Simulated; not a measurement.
## (SrO)3(MgS)1 [001] superlattice, started as rocksalt type, mode at Γ of 201.1i cm⁻¹, pattern of space group no. 99: energy from the parent against largest atomic shift, fitted and tested on a withheld row

System: (SrO)3(MgS)1 [001] superlattice, started as rocksalt type, mode at Γ of 201.1i cm⁻¹, pattern of space group no. 99, 1 Mg, 3 O, 1 S and 3 Sr in the cell. Cell as run: a = 3.595, b = 3.595, c = 10.762 Å, angles 90.0, 90.0, 90.0°, 8 atoms. From the study “(SrO)3(MgS)1 [001] superlattice, started as rocksalt type: following an unstable mode”.

Method: DFT PBEsol, scalar-relativistic, plane waves, PAW. Settings shared by all rows: cutoff 420 eV. Each path keeps the symmetry of its pattern, so a lower phase may lie along a pattern not tried. The starting cell was built on a prototype and not taken from a measurement, so the phase need not exist.

The table, with one value held back:

```csv
largest atomic shift (Å),energy from the parent (meV/atom)
0,0.00
0.04,-0.57
0.08,-2.28
0.14,?
0.22,-15.95
0.32,-29.85
0.45,-41.78
0.6,-7.20
```

Q: Choose a law, fit it, and give the withheld energy from the parent (largest atomic shift = 0.14 Å).

**Law.** Measured from the parent, where it is zero, the energy is expanded in even powers of the amplitude, as for a mode whose two signs are alike. In symbols, E = c2 u² + c4 u⁴ + c6 u⁶, with energy from the parent in meV/atom.

**Fit.** Least squares on 6 rows gives c2 = -354.042, c4 = 475.554 and c6 = 1256.45.

```csv
largest atomic shift (Å),computed,fit,computed − fit
0.04,-0.57,-0.565,-0.005
0.08,-2.28,-2.246,-0.034
0.22,-15.95,-15.879,-0.071
0.32,-29.85,-29.918,0.068
0.45,-41.78,-41.760,-0.020
0.6,-7.20,-7.202,0.002
```

The quadratic term is negative, so the parent is unstable along this mode; the fit's minimum lies at u = 0.453 Å, 41.8 meV/atom down.

**Prediction.** At largest atomic shift = 0.14 Å the law predicts -6.747 meV/atom. The computed value is -6.82 meV/atom, 0.073 below the prediction. The row lies between fitted rows, so this is an interpolation. The miss is 1.7 times the rms residual of the fit, 0.043.

Measured cost of this study's runs, whether or not they are used above (PBEsol, Sr3MgSO3, 8 atoms, cutoff 420 eV), all on 8 threads of Intel Xeon Platinum 8559C (Emerald Rapids), shared host:

| run | k-mesh | runs | wall time |
| --- | --- | --- | --- |
| SCF | 6×6×2 | 1 | 2.3 s |
| cell relaxation | 6×6×2 | 2 | 7 to 7.5 s each |
| cell relaxation | 8×8×2 | 1 | 4.7 s |
| DFPT phonons and Raman tensors | 8×8×2 | 1 | 2.9 min |
| SCF | 8×8×2 | 8 | 2.1 to 2.9 s each |

[Logs are printed without paths, hosts, clocks, repeated set-up lines and the standing remarks that a program may print on its own settings, such as how far it seeks lower states.]

[Hosts, paths, dates, database ids (printed as entryN), source tags and the programs' standing remarks are cut or masked in the printed files.]
